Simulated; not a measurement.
**Scatterers in a linear Ti chain**

Which defect blocks the current most, and in which spin?

Main program and level: unnamed code; DFT PBE, plane waves, PAW; relaxation of a chain's period, in the first sound run; inputs show where later runs differ.

### 1. Starting point

The cell holds 1 atom: 1 Ti. Its edges and angles: a = 7.500 Å, b = 7.500 Å, c = 2.976 Å, α = 90.0°, β = 90.0°, γ = 90.0°. Vacuum lies along a and b. The structure's axis is c.

### 2. Relaxation of atoms and period

Band widths follow the bond lengths, so the chain is relaxed first. The atoms and the third cell vector are free; the box across stays fixed as vacuum. Moments are seeded so that a magnetic state can form if it lies lower. A Fermi-Dirac smearing is set since the result may be a metal. The pressure printed is a third of the stress's trace over the whole box, vacuum included; only the stress along the axis is relaxed.

File input.yaml:

```yaml
crystal:
  lattice:
    - [7.5, 0.0, 0.0]
    - [0.0, 7.5, 0.0]
    - [0.0, 0.0, 2.976]
  atoms:
    - { symbol: Ti, position: [0.5, 0.5, 0.0], spin: 2.0 }
magnetization:
  spin_polarized: true
kpoints:
  mp_grid: { grid: [1, 1, 27] }
scf:
  occupations: { method: fermi_dirac, width: 0.05 }
hamiltonian:
  xc: pbe
relax:
  cell: { fix: [a, b, alpha, beta, gamma] }
  max_steps: 60
```

The run is started by

```console
dft run input.yaml --threads 4 --pin off --max-ram 8192MiB --backend cpu --events-out ev --progress --plain --runs-dir out
```

Numbers of over 12 decimals in the logs are rounded to 6 here.

What it wrote:

```text
Engine: dft, x86_64-unknown-linux-gnu
Pseudopotentials: kind: paw
Pseudopotential: Ti, paw, valence charge 12, recommended cutoff 420 eV (normal), Ti.paw
Functional definition: PBE
  parameter kappa = 0.804
  parameter beta = 0.066725
  exchange = pbe_x(kappa = kappa, mu = beta*pi^2/3)
  correlation = pbe_c(beta = beta)
Crystal: 1 atoms, lattice volume = 167.400 Å³
Basis set: ecut = 420 eV, 3265 PW (Γ), exchange–correlation on 108×108×40 points (8 copies of the dense FFT grid, shifted against one another)
Bands: 11, of which v1, the nominal top of the filled ones, is band 6 counted from 1 (5 counted from 0)
Symmetry: 16 space group operations
Space group: P4/mmm (ITA 123), of the structure as read, at distance tolerance 5.5e-5 Å
Magnetic group: BNS 123.339 (UNI 999), of the structure as read, at distance tolerance 5.5e-5 Å
k-points: 14 of 27
Non-local potential: Ti, projectors of the file, l = 0: 3, l = 1: 2, l = 2: 3, l = 3: 1
PAW form: soft (Blöchl's): semilocal exchange-correlation on the pseudo side does not see the compensation charge
PAW one-centre angular grid: Ti, 590 points (default); XC on 64 Gauss nodes
Initial density: superposition of atomic densities (neutral atoms: chi_scale 0, normalization atom)
Starting moments: Σ|m| = 2 μB on 1 of 1 site
Initial wavefunctions: pseudopotential atomic-orbital guess
Functional: x = pbe(κ = 0.804, μ = 0.219515), c = pbe(β = 0.066725)
SCF iter   1: F=—  HF=-2495.525789 eV  |F-HF|=—  |Δ(HF+E_count)|=         —  Δρ=1.30e-2 (↑1.30e-2 ↓5.84e-3)  dr2=9.66e-1  dr2_m=5.42e-2  M=2.582 μB ∫|m|=2.582 μB  β_m=0.30  ethr=3.10e-3  ⟨swp⟩=5.2  Hψ=1763  notcnv=0
Mixer restart at iter 1: flushing history
preconditioner: auto → LDOS  [metal: Δε(μ)=0.029 eV  Ē_g=2.230 eV  σ=0.050 eV  W_gap=0.15  n_scr=12 (ndim 8)  ℏωp=5.7 eV  f_vac=0.556  D(μ)=5.02/eV (n_scr^D=30)]
spin=Collinear: LDOS preconditioning applied to the charge; magnetization (m = ρ↑ − ρ↓) channel mixes plain (no charge-response kernel on spin).
SCF iter   2: F=—  HF=-2495.616931 eV  |F-HF|=—  |Δ(HF+E_count)|=   9.11e-2  Δρ=8.38e-3 (↑8.38e-3 ↓4.00e-3)  dr2=4.26e-1  dr2_m=2.75e-2  M=2.668 μB ∫|m|=2.668 μB  β_m=0.57  ethr=3.10e-3  ⟨swp⟩=2.2  Hψ=652  notcnv=0
SCF iter   3: F=—  HF=-2495.804723 eV  |F-HF|=—  |Δ(HF+E_count)|=   1.88e-1  Δρ=2.14e-3 (↑2.14e-3 ↓1.30e-3)  dr2=9.65e-3  dr2_m=1.90e-3  M=2.823 μB ∫|m|=2.823 μB  β_m=0.76  ethr=3.10e-3  ⟨swp⟩=2.3  Hψ=580  notcnv=0
SCF iter   4: F=—  HF=-2495.961917 eV  |F-HF|=—  |Δ(HF+E_count)|=         —  Δρ=1.27e-2 (↑1.27e-2 ↓5.03e-4)  dr2=6.31e-2  dr2_m=6.22e-2  M=2.872 μB ∫|m|=2.872 μB  β_m=1.00  ethr=8.04e-5  ⟨swp⟩=2.6  Hψ=667  notcnv=0
Mixer restart at iter 4: flushing history
SCF iter   5: F=—  HF=-2495.877701 eV  |F-HF|=—  |Δ(HF+E_count)|=   8.42e-2  Δρ=1.44e-3 (↑1.44e-3 ↓4.51e-4)  dr2=3.12e-3  dr2_m=1.08e-3  M=2.883 μB ∫|m|=2.883 μB  β_m=0.76  ethr=4.17e-4  ⟨swp⟩=2.0  Hψ=601  notcnv=0
SCF iter   6: F=—  HF=-2495.880997 eV  |F-HF|=—  |Δ(HF+E_count)|=   3.30e-3  Δρ=7.09e-4 (↑7.09e-4 ↓2.15e-4)  dr2=5.15e-4  dr2_m=2.46e-4  M=2.883 μB ∫|m|=2.883 μB  β_m=0.88  ethr=2.60e-5  ⟨swp⟩=2.5  Hψ=662  notcnv=0  defer=3
SCF iter   7: F=—  HF=-2495.882278 eV  |F-HF|=—  |Δ(HF+E_count)|=   1.28e-3  Δρ=1.95e-4 (↑1.95e-4 ↓8.32e-5)  dr2=5.70e-5  dr2_m=1.79e-5  M=2.884 μB ∫|m|=2.884 μB  β_m=0.89  ethr=4.29e-6  ⟨swp⟩=2.0  Hψ=543  notcnv=0  defer=3
SCF iter   8: F=—  HF=-2495.882331 eV  |F-HF|=—  |Δ(HF+E_count)|=   5.29e-5  Δρ=4.54e-5 (↑4.54e-5 ↓2.31e-5)  dr2=2.16e-6  dr2_m=1.36e-6  M=2.884 μB ∫|m|=2.884 μB  β_m=0.92  ethr=4.75e-7  ⟨swp⟩=2.0  Hψ=480  notcnv=0  defer=3
SCF iter   9: F=—  HF=-2495.882332 eV  |F-HF|=—  |Δ(HF+E_count)|=   1.44e-6  Δρ=1.18e-5 (↑1.18e-5 ↓4.46e-6)  dr2=1.29e-7  dr2_m=7.42e-8  M=2.884 μB ∫|m|=2.884 μB  β_m=0.90  ethr=1.80e-8  ⟨swp⟩=2.0  Hψ=483  notcnv=0  defer=3
SCF iter  10: F=—  HF=-2495.882333 eV  |F-HF|=—  |Δ(HF+E_count)|=   1.72e-7  Δρ=1.96e-6 (↑1.90e-6 ↓1.96e-6)  dr2=1.18e-8  dr2_m=3.16e-9  M=2.884 μB ∫|m|=2.884 μB  β_m=0.95  ethr=1.08e-9  ⟨swp⟩=2.1  Hψ=447  notcnv=0  defer=3
SCF iter  11: F=-2495.882333 eV  HF=-2495.882333 eV  |F-HF|=1.42e-9  |Δ(HF+E_count)|=   1.65e-8  Δρ=7.72e-7 (↑7.72e-7 ↓5.84e-7)  dr2=2.34e-10  dr2_m=6.42e-10  M=2.884 μB ∫|m|=2.884 μB  ethr=9.86e-11  ⟨swp⟩=1.8  Hψ=968  notcnv=0
SCF 1 converged in 11 iterations: F = -2495.882333 eV  dr2 = 2.34e-10
  greatest PAW one-centre occupation: 0.999 electrons in one spin orbital (limit 2), on the Ti atom at site 0 (counted from 0), in its partial waves of l = 0
relax step   1: F+E_penalty+E_count = -2495.88233256 eV  Δ(F+E_penalty+E_count) = +0.000e0 eV  max|allowed force component| = 0.000e0 eV/Å  Δτ_max = 0.0000 Å  P = -0.729 GPa  Ω = 167.400 Å³  fix = [a, b, alpha, beta, gamma]  reactions: a -0.325, b -0.325 GPa  (11 SCF iters, dr2 threshold 1.00e-7 eV, accepted)
Crystal: 1 atoms, lattice volume = 163.060 Å³
Basis set: ecut = 420 eV, 3185 PW (Γ), exchange–correlation on 108×108×40 points (8 copies of the dense FFT grid, shifted against one another)
Initial density: handed on by an earlier stage of this run
Starting moments: Σ|m| = 2 μB on 1 of 1 site; this step starts from the density that it was given
Initial wavefunctions: those handed on with the density
iter 1 solved again at ethr=2.24e-5 eV; its pass at ethr=3.10e-3 eV (dr2=2.68e-3 eV) is discarded
SCF iter   1: F=—  HF=-2495.917966 eV  |F-HF|=—  |Δ(HF+E_count)|=         —  Δρ=1.15e-3 (↑1.15e-3 ↓4.03e-4)  dr2=2.84e-3  dr2_m=5.75e-4  M=2.883 μB ∫|m|=2.883 μB  β_m=0.65  ethr=2.24e-5  ⟨swp⟩=1.2  Hψ=2192  notcnv=0
preconditioner: auto → LDOS  [metal: Δε(μ)=0.030 eV  Ē_g=2.605 eV  σ=0.050 eV  W_gap=0.15  n_scr=8 (ndim 8)  ℏωp=5.8 eV  f_vac=0.583  D(μ)=2.59/eV (n_scr^D=12)]
spin=Collinear: LDOS preconditioning applied to the charge; magnetization (m = ρ↑ − ρ↓) channel mixes plain (no charge-response kernel on spin).
SCF iter   2: F=—  HF=-2495.918595 eV  |F-HF|=—  |Δ(HF+E_count)|=   6.30e-4  Δρ=4.29e-4 (↑4.29e-4 ↓1.35e-4)  dr2=3.53e-4  dr2_m=7.96e-5  M=2.888 μB ∫|m|=2.888 μB  β_m=0.61  ethr=2.24e-5  ⟨swp⟩=2.1  Hψ=383  notcnv=0
SCF iter   3: F=—  HF=-2495.918731 eV  |F-HF|=—  |Δ(HF+E_count)|=   1.36e-4  Δρ=1.08e-4 (↑1.08e-4 ↓8.33e-5)  dr2=2.06e-5  dr2_m=4.91e-6  M=2.890 μB ∫|m|=2.890 μB  β_m=0.70  ethr=2.94e-6  ⟨swp⟩=2.3  Hψ=456  notcnv=0
SCF iter   4: F=—  HF=-2495.918790 eV  |F-HF|=—  |Δ(HF+E_count)|=   5.88e-5  Δρ=4.47e-5 (↑4.47e-5 ↓2.76e-5)  dr2=3.44e-6  dr2_m=8.60e-7  M=2.890 μB ∫|m|=2.890 μB  β_m=0.85  ethr=1.72e-7  ⟨swp⟩=2.0  Hψ=394  notcnv=0
[...]
SCF iter  42: F=—  HF=-2495.967108 eV  |F-HF|=—  |Δ(HF+E_count)|=   2.74e-6  Δρ=2.74e-5 (↑2.74e-5 ↓6.03e-6)  dr2=3.13e-7  dr2_m=2.92e-7  M=2.940 μB ∫|m|=2.940 μB  β_m=0.99  ethr=1.60e-8  ⟨swp⟩=2.0  Hψ=484  notcnv=0  defer=3
SCF iter  43: F=—  HF=-2495.967110 eV  |F-HF|=—  |Δ(HF+E_count)|=   1.80e-6  Δρ=9.57e-6 (↑9.57e-6 ↓1.97e-6)  dr2=3.89e-8  dr2_m=3.60e-8  M=2.939 μB ∫|m|=2.939 μB  β_m=0.99  ethr=2.61e-9  ⟨swp⟩=2.5  Hψ=546  notcnv=0  defer=3
SCF iter  44: F=-2495.967110 eV  HF=-2495.967110 eV  |F-HF|=5.60e-10  |Δ(HF+E_count)|=   2.36e-7  Δρ=1.72e-6 (↑1.72e-6 ↓6.64e-7)  dr2=3.85e-9  dr2_m=1.57e-9  M=2.939 μB ∫|m|=2.939 μB  ethr=3.25e-10  ⟨swp⟩=2.2  Hψ=1077  notcnv=0
SCF 3 converged in 44 iterations: F = -2495.967110 eV  dr2 = 3.85e-9
relax step   3: F+E_penalty+E_count = -2495.96710985 eV  Δ(F+E_penalty+E_count) = -4.831e-2 eV  max|allowed force component| = 0.000e0 eV/Å  Δτ_max = 0.0000 Å  P = -0.539 GPa  Ω = 154.899 Å³  energy of the carried Pulay correction = +1.853e-4 eV  fix = [a, b, alpha, beta, gamma]  reactions: a -0.282, b -0.282 GPa  (44 SCF iters, dr2 threshold 1.00e-7 eV, accepted)
[...]
relax step   4: F+E_penalty+E_count = -2495.99069147 eV  Δ(F+E_penalty+E_count) = -2.358e-2 eV  max|allowed force component| = 0.000e0 eV/Å  Δτ_max = 0.0000 Å  P = -0.088 GPa  Ω = 146.738 Å³  energy of the carried Pulay correction = +3.185e-4 eV  fix = [a, b, alpha, beta, gamma]  reactions: a -0.273, b -0.273 GPa  (8 SCF iters, dr2 threshold 1.00e-7 eV, accepted)
[...]
relax step   5: F+E_penalty+E_count = -2495.99168452 eV  Δ(F+E_penalty+E_count) = -9.930e-4 eV  max|allowed force component| = 0.000e0 eV/Å  Δτ_max = 0.0000 Å  P = -0.209 GPa  Ω = 148.459 Å³  energy of the carried Pulay correction = +2.895e-4 eV  fix = [a, b, alpha, beta, gamma]  reactions: a -0.273, b -0.273 GPa  (6 SCF iters, dr2 threshold 1.00e-7 eV, accepted)
[...]
relax step   6: F+E_penalty+E_count = -2495.99179666 eV  Δ(F+E_penalty+E_count) = -1.121e-4 eV  max|allowed force component| = 0.000e0 eV/Å  Δτ_max = 0.0000 Å  P = -0.177 GPa  Ω = 147.979 Å³  energy of the carried Pulay correction = +2.976e-4 eV  fix = [a, b, alpha, beta, gamma]  reactions: a -0.273, b -0.273 GPa  (6 SCF iters, dr2 threshold 1.71e-8 eV, accepted)
Basis set: ecut = 420 eV, 2913 PW (Γ), exchange–correlation on 108×108×36 points (8 copies of the dense FFT grid, shifted against one another)
Initial wavefunctions: pseudopotential atomic-orbital guess (no wavefunctions were taken with the density)
iter 1 solved again at ethr=1.27e-7 eV; its pass at ethr=3.10e-3 eV (dr2=1.52e-5 eV) is discarded
SCF iter   1: F=—  HF=-2495.991364 eV  |F-HF|=—  |Δ(HF+E_count)|=         —  Δρ=4.00e-5 (↑3.90e-5 ↓4.00e-5)  dr2=2.02e-6  dr2_m=3.36e-7  M=3.022 μB ∫|m|=3.022 μB  β_m=0.65  ethr=1.27e-7  ⟨swp⟩=2.9  Hψ=2723  notcnv=0
preconditioner: auto → LDOS  [metal: Δε(μ)=0.060 eV  Ē_g=2.881 eV  σ=0.050 eV  W_gap=0.28  n_scr=8 (ndim 8)  ℏωp=6.1 eV  f_vac=0.590  D(μ)=2.37/eV (n_scr^D=12)]
spin=Collinear: LDOS preconditioning applied to the charge; magnetization (m = ρ↑ − ρ↓) channel mixes plain (no charge-response kernel on spin).
SCF iter   2: F=—  HF=-2495.991363 eV  |F-HF|=—  |Δ(HF+E_count)|=   8.13e-7  Δρ=1.92e-5 (↑1.92e-5 ↓1.54e-5)  dr2=1.14e-6  dr2_m=4.92e-8  M=3.023 μB ∫|m|=3.023 μB  β_m=0.54  ethr=1.69e-8  ⟨swp⟩=3.0  Hψ=501  notcnv=0
SCF iter   3: F=—  HF=-2495.991363 eV  |F-HF|=—  |Δ(HF+E_count)|=   5.53e-8  Δρ=7.41e-6 (↑3.91e-6 ↓7.41e-6)  dr2=1.26e-7  dr2_m=1.56e-8  M=3.023 μB ∫|m|=3.023 μB  β_m=0.64  ethr=9.54e-9  ⟨swp⟩=1.5  Hψ=338  notcnv=0
SCF iter   4: F=—  HF=-2495.991363 eV  |F-HF|=—  |Δ(HF+E_count)|=   6.60e-8  Δρ=2.64e-6 (↑1.53e-6 ↓2.64e-6)  dr2=1.22e-8  dr2_m=3.82e-9  M=3.023 μB ∫|m|=3.023 μB  β_m=0.80  ethr=1.05e-9  ⟨swp⟩=1.8  Hψ=366  notcnv=0
SCF iter   5: F=—  HF=-2495.991363 eV  |F-HF|=—  |Δ(HF+E_count)|=   2.27e-8  Δρ=5.04e-7 (↑5.04e-7 ↓3.51e-7)  dr2=4.38e-10  dr2_m=1.38e-10  M=3.023 μB ∫|m|=3.023 μB  β_m=0.77  ethr=1.02e-10  ⟨swp⟩=2.5  Hψ=477  notcnv=0
SCF iter   6: F=—  HF=-2495.991363 eV  |F-HF|=—  |Δ(HF+E_count)|=  1.58e-10  Δρ=1.35e-7 (↑1.26e-7 ↓1.35e-7)  dr2=1.16e-11  dr2_m=1.94e-11  M=3.023 μB ∫|m|=3.023 μB  β_m=0.87  ethr=3.65e-12  ⟨swp⟩=2.5  Hψ=444  notcnv=0
SCF iter   7: F=—  HF=-2495.991363 eV  |F-HF|=—  |Δ(HF+E_count)|=  1.10e-10  Δρ=4.45e-8 (↑4.45e-8 ↓2.88e-8)  dr2=7.74e-12  dr2_m=2.65e-13  M=3.023 μB ∫|m|=3.023 μB  β_m=0.60  ethr=1.00e-12  ⟨swp⟩=2.2  Hψ=415  notcnv=0
SCF iter   8: F=-2495.991363 eV  HF=-2495.991363 eV  |F-HF|=9.09e-13  |Δ(HF+E_count)|=    0.00e0  Δρ=1.02e-8 (↑1.02e-8 ↓4.61e-9)  dr2=1.16e-13  dr2_m=4.65e-14  M=3.023 μB ∫|m|=3.023 μB  ethr=1.00e-12  ⟨swp⟩=3.5  Hψ=1123  notcnv=0
SCF 7 converged in 8 iterations: F = -2495.991363 eV  dr2 = 1.16e-13
relax step   7: F+E_penalty+E_count = -2495.99136311 eV  Δ(F+E_penalty+E_count) = +4.336e-4 eV  max|allowed force component| = 0.000e0 eV/Å  Δτ_max = 0.0000 Å  P = -0.176 GPa  Ω = 147.979 Å³  fix = [a, b, alpha, beta, gamma]  reactions: a -0.272, b -0.272 GPa  stress off target by 1.61e-2 GPa on what of the cell is left free  SCF on the basis re-selected at this cell (its energy is not comparable with the rows above)  (8 SCF iters)
basis re-selected at this cell: Δ(F+E_penalty+E_count) = +4.336e-4 eV, ΔP = +0.001 GPa vs the last step (what re-selecting the basis moved, of the pressure what is left beyond the Pulay correction that the steps carried, after the strain that the cell walked since its last selection, with what the two solves' SCF thresholds leave and, on support functions, any second-order correction that the steps lacked; it is no measure of the basis error at this ecutwfc). The dense FFT grid was sized anew with the basis: this SCF ran on 54×54×18 points, the steps before it on 54×54×20, so part of this shift can come from that change (see relax.cell in the input reference). [rest of the remark cut]
SCF converged after 8 iterations
Magnetization: 3.0228 μB (7.5114 up, 4.4886 down)
Absolute magnetization: 3.0228 μB (∫|ρ↑−ρ↓|, with the PAW one-centre terms)
Spin contamination: 0.0015 ħ² per cell (⟨S²⟩ above its minimum at these occupations)
Per-site moments (μB) at R_I (Å): [(1.941066, 1.085181)]
Free energy (F): -2495.991363 eV
Harris-Foulkes:  -2495.991363 eV  (|F-HF|=9.09e-13)
Internal energy: -2495.971189 eV  (E = F + TS)
E sigma→0 (E₀):  -2495.981276 eV
Entropy (-TS):   -0.020174 eV (-20.174 meV/atom)
Fermi energy:    -1.249620 eV
--- Per-component energies (eV) ---
  E_band       = -331.329298
  E_kinetic    = 271.121644
  E_local      = -2352.243449  (includes V_loc(G=0)·N_el)
  E_nonlocal   = 14.179487
  E_hartree    = 1014.136924
  E_xc         = -94.013630
  E_vxc        = -117.277765  (∫ρ·V_xc dr)
  E_paw        = -1050.560963  (= ΣΔE_a)
  E_vpaw       = -175.383200  (= ΣTr[D̂ρ^β])
  E_aug_tail   = 0.000121  (compensation charges beyond the density's cutoff)
  E_ewald      = -298.591323
  E_smearing   = -0.020174  (= −TS)
  E_closure    = -0.000000  (closes the sum)
  Σ components = -2495.991363   (vs F -2495.991363, Δ=0.00e0)
--- Forces (eV/Å), atoms counted from 1 ---
  atom   1  Ti     0.00000000     0.00000000     0.00000000
  max |Σ_I F_I| component: 0.00e0 eV/Å
--- Stress (GPa, compression-positive) ---
       -0.272087       0.000000       0.000000
        0.000000      -0.272087       0.000000
        0.000000       0.000000       0.016128
  P = ⅓ Tr σ = -0.1760 GPa (-1.760 kbar)
--- Relaxed structure (6 steps of the walk, 6 accepted, 1 SCFs on fresh bases) ---
  F+E_penalty+E_count = -2495.99136311 eV   max|allowed force component| = 0.000e0 eV/Å   (the final SCF, on the basis selected at the relaxed cell)
  cell:  # Å, volume = 147.9792 Å³
    - [7.5, 0.0, 0.0]
    - [0.0, 7.5, 0.0]
    - [0.0, 0.0, 2.630741]
  atoms:
    - { symbol: Ti, position: [0.5, 0.5, 0.0] }
```

It took 11 s on 4 threads of Intel Xeon Platinum 8488C (Sapphire Rapids), shared host; peak memory 0.55 GiB.

Step by step:

| step | energy less that of the first step (eV) | largest force component (eV/Å) | pressure (GPa) | volume (Å³) |
| --- | --- | --- | --- | --- |
| 1 | 0.0000 | 0.0000 | -0.73 | 167.40 |
| 2 | -0.0365 | 0.0000 | -0.60 | 163.06 |
| 3 | -0.0848 | 0.0000 | -0.54 | 154.90 |
| 4 | -0.1084 | 0.0000 | -0.09 | 146.74 |
| 5 | -0.1094 | 0.0000 | -0.21 | 148.46 |
| 6 | -0.1095 | 0.0000 | -0.18 | 147.98 |
| 7* | -0.1090 | 0.0000 | -0.18 | 147.98 |

Relaxation steps marked * repeat the geometry before them on a plane-wave basis chosen anew for their cell, so energy and pressure can jump there.

| cell as run | before | after | change |
| --- | --- | --- | --- |
| c (Å) | 2.976 | 2.631 | -11.6 % |

The relaxed structure:

```cif
data_structure
_symmetry_space_group_name_H-M 'P 1'
_symmetry_Int_Tables_number 1
_cell_length_a 7.5000
_cell_length_b 7.5000
_cell_length_c 2.6307
_cell_angle_alpha 90.000
_cell_angle_beta 90.000
_cell_angle_gamma 90.000
_cell_volume 147.98
loop_
_atom_site_label
_atom_site_type_symbol
_atom_site_fract_x
_atom_site_fract_y
_atom_site_fract_z
_atom_site_occupancy
Ti1 Ti 0.50000 0.50000 0.00000 1
```

Numbers from this step:

* energy at zero smearing: -2495.9813 eV
* total moment: 3.023 μB
* absolute moment: 3.023 μB
* cell length along the wire: 2.631 Å

Site moment by atom:

| atom | site moment (μB) |
| --- | --- |
| Ti1 | 1.94 |

The cell's length comes to 2.631 Å with an absolute moment of 3.02 μB a cell.

(Continued in part 2 of 7.)

[Logs are printed without paths, hosts, clocks, repeated set-up lines and the standing remarks that a program may print on its own settings, such as how far it seeks lower states.]

[Hosts, paths, dates, database ids (printed as entryN), source tags and the programs' standing remarks are cut or masked in the printed files.]
